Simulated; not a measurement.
Computed results, one entry a study.

```cif
data_srlico3f
_symmetry_space_group_name_H-M 'P-6m2'
_symmetry_Int_Tables_number 187
_cell_length_a 5.0696
_cell_length_b 5.0696
_cell_length_c 4.4826
_cell_angle_alpha 90.000
_cell_angle_beta 90.000
_cell_angle_gamma 120.000
_cell_volume 99.77
loop_
_atom_site_label
_atom_site_type_symbol
_atom_site_symmetry_multiplicity
_atom_site_Wyckoff_symbol
_atom_site_fract_x
_atom_site_fract_y
_atom_site_fract_z
_atom_site_occupancy
Li1 Li 1 c 0.33333 0.66667 0.00000 1
Sr1 Sr 1 f 0.66667 0.33333 0.50000 1
C1 C 1 b 0.00000 0.00000 0.50000 1
O1 O 3 k 0.14658 0.29316 0.50000 1
F1 F 1 e 0.66667 0.33333 0.00000 1
_calc_subject 'SrLiCO3F (built on the sites of a database entry of RbSrCO3F): the cell at rest'
_calc_method 'DFT LDA, scalar-relativistic, plane waves, PAW'
_calc_program 'unnamed code'
_calc_settings_of_one_run 'cutoff 420 eV, 6×6×4 k-mesh, fixed occupations'
_calc_cost '4 runs, 19 s in all on 8 threads of Arm Neoverse V2, shared host (the runs of this entry)'
_calc_notes 'The structure was built from a prototype and need not be the compound’s stable phase. The starting cell was built on a prototype and not taken from a measurement, so the phase need not exist.'
_calc_space_group_after_relaxation_within_0p01_a 'P-6m2'
_calc_lattice_constant_a '5.070 Å'
_calc_lattice_constant_b '5.070 Å'
_calc_lattice_constant_c '4.483 Å'
_calc_volume_per_atom '14.3 Å³'
_calc_gap_on_the_k_mesh '3.43 eV'
```

[Logs are printed without paths, hosts, clocks, repeated set-up lines and the standing remarks that a program may print on its own settings, such as how far it seeks lower states.]

[Hosts, paths, dates, database ids (printed as entryN), source tags and the programs' standing remarks are cut or masked in the printed files.]
